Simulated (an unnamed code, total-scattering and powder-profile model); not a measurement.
# A powder scan of FeSnCl6

Simulated profile: kinematic lines, pseudo-Voigt shape with a Gaussian part from the instrument and a Lorentzian part 0.9λ/(D cos θ) + 4ε tan θ from the sample; no absorption or asymmetry.

Set-up: Co Kα1+Kα2 X-rays, λ = 1.789 Å (Kα1); 5° to 60° in steps of 0.02°; instrument width H² = U tan²θ + V tan θ + W with U = 0.0136, V = -0.0063, W = 0.011 deg²; strongest peak 3000 counts, Poisson noise, background 1 % of it at low angle. The phase is pure FeSnCl6. The structure is made up (other elements in a known structure type) and was relaxed with DFT (PBE) in that symmetry; it need not be stable. Peaks picked from the smoothed scan:

```
2θ (°)  height  FWHM (°)
18.195     3.5     0.239
19.695     9.0     0.198
22.347   100.0     0.205
30.866    26.7     0.234
32.724     4.2     0.282
36.063     3.1     0.232
37.674    39.5     0.256
38.493     3.7     0.127
39.985     8.5     0.272
45.587    11.8     0.290
47.517     1.5     0.203
50.074    30.2     0.299
51.379     2.8     0.288
52.562    10.0     0.313
53.654     4.2     0.281
57.273     8.0     0.293
58.398    14.9     0.349
```

Picked widths are read at half the prominence, so those of peaks with close neighbours or at the end of the range are artefacts. Each line has a Kα2 partner, which isn't picked apart here.

**Task.** Index the well-separated peaks and refine the cell.

On hexagonal axes (1/d² = 4(h² + hk + k²)/(3a²) + l²/c²) the peaks free of neighbours at other d are 18.195° = 003, 19.695° = 101, 22.347° = 012, 30.866° = 104, 32.724° = 110, 36.063° = 015, 37.674° = 113, 38.493° = 021, 39.985° = 202, 45.587° = 024, 50.074° = 116, 51.379° = 211, 52.562° = 122, 53.654° = 018, 57.273° = 214, 58.398° = 300. Least squares on the picked positions gives a = 6.3509 Å, c = 16.9920 Å, r.m.s. 0.0140° in 2θ. The other picked peaks are weak, overlap or lie at the end of the range, and are left out of the fit. Where Kα1 and Kα2 aren't resolved the maximum lies above the Kα1 position, which biases the cell low.

The simulation used a = 6.3532 Å, c = 16.9996 Å in R-3, with crystallites of 100 nm and microstrain 0.001; 21 lines above 0.2 % of the strongest lie in the range and 17 maxima were picked. The fitted edges miss the true ones by up to 0.0076 Å.

All indices obey -h+k+l=3n, so the lattice is rhombohedrally centred (R). The space group sets no further condition on zones or rows. Absences alone leave R3, R-3, R32, R3m and R-3m; intensities must choose among them.

Run time: 1.8 min on 4 threads of Intel Xeon Platinum 8259CL at 2.50GHz (Skylake/Cascade Lake), shared host (unnamed code, cell relaxation, PBE, spin-polarised, FeSnCl6, 8 atoms, k-mesh 5×5×5, cutoff 420 eV).

[Logs are printed without paths, hosts, clocks, repeated set-up lines and the standing remarks that a program may print on its own settings, such as how far it seeks lower states.]

[A formula made up here can match a known compound.]
